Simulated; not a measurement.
## Amorphous P2O5: valence band and core levels

Aim: make a small model of amorphous P2O5 and see how disorder spreads its core levels and valence spectrum.

Calculated with an electronic-structure code; DFT, PBEsol, plane-wave PAW, default files, scalar-relativistic.

## (1) Starting point

The cell holds 28 atoms: 8 P and 20 O. Its edges and angles: a = 7.429 Å, b = 7.429 Å, c = 7.429 Å, α = 90.0°, β = 90.0°, γ = 90.0°. How the cell was made: glass; density 2.3 g/cm³; hottest run set to 2200 K; random start, relaxed, three short dynamics runs, relaxed.

## (2) Relaxation

Random starting positions are first pushed apart, with loose settings.

Contents of input.yaml:

```yaml
crystal:
  lattice:
    - [7.4285031049, 0.0, 0.0]
    - [0.0, 7.4285031049, 0.0]
    - [0.0, 0.0, 7.4285031049]
  atoms:
    - { symbol: P, position: [0.9430561056, 0.5113275528, 0.9762437057] }
    - { symbol: P, position: [0.0808360239, 0.607355832, 0.3764865844] }
    - { symbol: P, position: [0.801901207, 0.1745278161, 0.8716352742] }
    - { symbol: P, position: [0.5439414008, 0.9022150797, 0.4771535238] }
    - { symbol: P, position: [0.4304962777, 0.7889467175, 0.9841529999] }
    - { symbol: P, position: [0.1776925858, 0.6088516168, 0.7048647456] }
    - { symbol: P, position: [0.4978675988, 0.493619834, 0.5002261893] }
    - { symbol: P, position: [0.1707298194, 0.2213516599, 0.9625074113] }
    - { symbol: O, position: [0.8842230516, 0.3822918262, 0.7394732431] }
    - { symbol: O, position: [0.0419680372, 0.9150572012, 0.5371708512] }
    - { symbol: O, position: [0.8202678035, 0.2759382576, 0.3761238132] }
    - { symbol: O, position: [0.3480437189, 0.9724396677, 0.4294598829] }
    - { symbol: O, position: [0.4996927405, 0.95597893, 0.9031955884] }
    - { symbol: O, position: [0.3950105103, 0.3073579197, 0.8070479361] }
    - { symbol: O, position: [0.1074715899, 0.3921889137, 0.8764338172] }
    - { symbol: O, position: [0.9176424148, 0.2334762687, 0.0787201505] }
    - { symbol: O, position: [0.7877274985, 0.6217780654, 0.2375048176] }
    - { symbol: O, position: [0.5058931942, 0.0714182221, 0.7000873205] }
    - { symbol: O, position: [0.3354824998, 0.6340865264, 0.5682609351] }
    - { symbol: O, position: [0.6171147571, 0.0633796207, 0.225141601] }
    - { symbol: O, position: [0.0719045608, 0.3832978498, 0.4810084938] }
    - { symbol: O, position: [0.5003297121, 0.597465841, 0.9348783961] }
    - { symbol: O, position: [0.693893127, 0.3226172175, 0.7552872255] }
    - { symbol: O, position: [0.182980806, 0.2848126024, 0.2919408223] }
    - { symbol: O, position: [0.2861330539, 0.5017994027, 0.8984547502] }
    - { symbol: O, position: [0.1129725553, 0.8969057816, 0.9697327317] }
    - { symbol: O, position: [0.084894457, 0.9398241869, 0.2414614868] }
    - { symbol: O, position: [0.9631421219, 0.2320746092, 0.5353848648] }
kpoints:
  mp_grid: { grid: [1, 1, 1] }
scf:
  occupations: { method: fermi_dirac, width: 0.1 }
  n_extra_bands: 20
hamiltonian:
  xc: pbesol
  pseudopotentials: { kind: paw }
output:
  forces: true
basis:
  ecutwfc: 320
relax:
  f_tol: 0.2
  max_steps: 25
```

Run with:

```bash
> dft run input.yaml --threads 3 --pin off --max-ram 8192MiB --backend cpu --events-out ev --progress --plain --runs-dir out
```

Numbers of over 12 decimals in the logs are rounded to 6 here.

What it wrote:

```text
Warning: basis.ecutwfc = 320 eV is below the records' recommended 420 eV, and the density's cutoff is lower with it unless basis.ecutrho_ratio is high enough to keep the records' density cutoff: compare with a run at a higher cutoff
scf.n_extra_bands = 20 over 80 filled bands (N_el = 160.0): the run solves 100 bands
Engine: dft, x86_64-unknown-linux-gnu
Pseudopotentials: kind: paw
Pseudopotential: P, paw, valence charge 5, recommended cutoff 420 eV (normal), P.paw
Pseudopotential: O, paw, valence charge 6, recommended cutoff 420 eV (normal), O.paw
Functional definition: PBEsol
  exchange = pbesol_x
  correlation = pbesol_c
Crystal: 28 atoms, lattice volume = 409.925 Å³
Basis set: ecut = 320 eV, 5377 PW (Γ), exchange–correlation on 90×90×90 points (8 copies of the dense FFT grid, shifted against one another)
Bands: 100, of which v1, the nominal top of the filled ones, is band 80 counted from 1 (79 counted from 0)
Symmetry: 1 space group operations
Space group: P1 (ITA 1), of the structure as read, at distance tolerance 7.4e-5 Å
k-points: 1
Non-local potential: P, projectors of the file, l = 0: 2, l = 1: 2, l = 2: 2
Non-local potential: O, projectors of the file, l = 0: 2, l = 1: 2, l = 2: 1
PAW form: soft (Blöchl's): semilocal exchange-correlation on the pseudo side does not see the compensation charge
PAW frozen core: P, regenerated for the run's functional, and the local potential with it (the file was generated under x = pbe(κ = 0.804, μ = 0.219515), c = pbe(β = 0.066725))
PAW frozen core: O, regenerated for the run's functional, and the local potential with it (the file was generated under x = pbe(κ = 0.804, μ = 0.219515), c = pbe(β = 0.066725))
PAW one-centre angular grid: P, 110 points (default); XC on 64 Gauss nodes
PAW one-centre angular grid: O, 110 points (default); XC on 64 Gauss nodes
Initial density: superposition of atomic densities (neutral atoms: chi_scale 0, normalization atom), corrected by the library's trained network
Initial wavefunctions: pseudopotential atomic-orbital guess
Functional: x = pbesol(κ = 0.804, μ = 0.123457), c = pbesol(β = 0.046)
SCF iter   1: F=—  HF=-17062.438892 eV  |F-HF|=—  |Δ(HF+E_count)|=         —  Δρ=3.74e-2  dr2=8.03e0  ethr=1.77e-3  ⟨swp⟩=7.0  Hψ=472  notcnv=0
preconditioner: auto → LDOS  [metal: Δε(μ)=0.055 eV  Ē_g=9.396 eV  σ=0.100 eV  W_gap=0.14  n_scr=80 (ndim 8)  ℏωp=22.9 eV  f_vac=0.106  D(μ)=17.54/eV (n_scr^D=146)  β→1.0]
SCF iter   2: F=—  HF=-17062.200963 eV  |F-HF|=—  |Δ(HF+E_count)|=   2.38e-1  Δρ=3.07e-2  dr2=4.41e0  ethr=1.77e-3  ⟨swp⟩=3.0  Hψ=228  notcnv=0
SCF iter   3: F=—  HF=-17061.694137 eV  |F-HF|=—  |Δ(HF+E_count)|=   5.07e-1  Δρ=5.01e-3  dr2=1.18e-1  ethr=1.77e-3  ⟨swp⟩=3.0  Hψ=201  notcnv=0
[...]
relax step   5: F+E_penalty+E_count = -17085.49045442 eV  Δ(F+E_penalty+E_count) = -4.981e0 eV  max|allowed force component| = 4.473e0 eV/Å  Δτ_max = 0.1928 Å  (9 SCF iters, dr2 threshold 1.00e-4 eV, accepted)
relax step  10: F+E_penalty+E_count = -17101.45294978 eV  Δ(F+E_penalty+E_count) = -1.818e0 eV  max|allowed force component| = 2.546e0 eV/Å  Δτ_max = 0.1948 Å  (8 SCF iters, dr2 threshold 1.00e-4 eV, accepted)
relax step  15: F+E_penalty+E_count = -17107.37829303 eV  Δ(F+E_penalty+E_count) = -9.602e-1 eV  max|allowed force component| = 1.641e0 eV/Å  Δτ_max = 0.1955 Å  (9 SCF iters, dr2 threshold 1.00e-4 eV, accepted)
relax step  20: F+E_penalty+E_count = -17114.17514173 eV  Δ(F+E_penalty+E_count) = -1.155e0 eV  max|allowed force component| = 1.476e0 eV/Å  Δτ_max = 0.1952 Å  (8 SCF iters, dr2 threshold 1.00e-4 eV, accepted)
relax step  25: F+E_penalty+E_count = -17118.98663710 eV  Δ(F+E_penalty+E_count) = -6.747e-1 eV  max|allowed force component| = 9.687e-1 eV/Å  Δτ_max = 0.1915 Å  (14 SCF iters, accepted)
Step failed. What follows is not a result of the run: it is the report of the last solve that finished, which converged after 14 SCF iterations.
Free energy (F): -17118.986637 eV
Harris-Foulkes:  -17118.986637 eV  (|F-HF|=1.09e-8)
Internal energy: -17118.958620 eV  (E = F + TS)
E sigma→0 (E₀):  -17118.972628 eV
Entropy (-TS):   -0.028017 eV (-1.001 meV/atom)
Fermi energy:    2.951317 eV
--- Per-component energies (eV) ---
  E_band       = -1004.852827
  E_kinetic    = 4142.920772
  E_local      = -11774.121434  (includes V_loc(G=0)·N_el)
  E_nonlocal   = 1188.117496
  E_hartree    = 4282.572568
  E_xc         = -1951.807993
  E_vxc        = -2362.715959  (∫ρ·V_xc dr)
  E_paw        = -7468.282359  (= ΣΔE_a)
  E_vpaw       = -764.321268  (= ΣTr[D̂ρ^β])
  E_aug_tail   = 0.124921  (compensation charges beyond the density's cutoff)
  E_ewald      = -5539.557118
  E_core_change = 1.074527  (= ΣΔE_core)
  E_smearing   = -0.028017  (= −TS)
  E_closure    = -0.000000  (closes the sum)
  Σ components = -17118.986637   (vs F -17118.986637, Δ=0.00e0)
--- Forces (eV/Å), atoms counted from 1 ---
  atom   1  P      0.09321068     0.42525439    -0.53595398
  atom   2  P     -0.46078303     0.66332987    -0.80434403
  atom   3  P     -0.00234323    -0.20094707    -0.45995011
  atom   4  P     -0.16389498    -0.21947617    -0.79957410
  atom   5  P      0.07695421     0.11496891    -0.55766176
  atom   6  P     -0.16192241     0.40083727     0.91453876
  atom   7  P      0.45034868     0.50077933     0.49953522
  atom   8  P     -0.96874262    -0.14152121    -0.85653031
[...]
atom  25  O      0.20069315     0.06411778    -0.29881567
  atom  26  O     -0.09547916     0.09064644     0.12483355
  atom  27  O      0.06472135     0.09633946    -0.00275460
  atom  28  O      0.47832942    -0.13535794    -0.01456622
  max |Σ_I F_I| component: 3.61e-5 eV/Å
End of that report.
Error: geometry relaxation did not converge after 25 steps: max|allowed force component| = 9.69e-1 eV/Å (threshold 2.0e-1). Raise `relax.max_steps` over both its present limit and 25, loosen `relax.f_tol`, or start from a geometry closer to equilibrium. Where this run's directory can be resumed (`checkpoint.write`), a resume goes on for up to `relax.max_steps` more
```

Elapsed: 35 s, on 3 threads of Intel Xeon at 2.80GHz (Skylake/Cascade Lake), shared host; peak memory 0.41 GiB.

The run stopped without converging, so none of its numbers is a property of the system.

The program's message: “Error: geometry relaxation did not converge after 25 steps: max|allowed force component| = 9.69e-1 eV/Å (threshold 2.0e-1). Raise `relax.max_steps` over both its present limit and 25, loosen `relax.f_ …”

[end of part 1 of 7]

[Logs are printed without paths, hosts, clocks, repeated set-up lines and the standing remarks that a program may print on its own settings, such as how far it seeks lower states.]

[Hosts, paths, dates, database ids (printed as entryN), source tags and the programs' standing remarks are cut or masked in the printed files.]

[Maps of the electrostatic potential energy from the program leave out the sawtooth potential of an applied field or a dipole correction, so their vacuum need not be flat; work functions include it.]
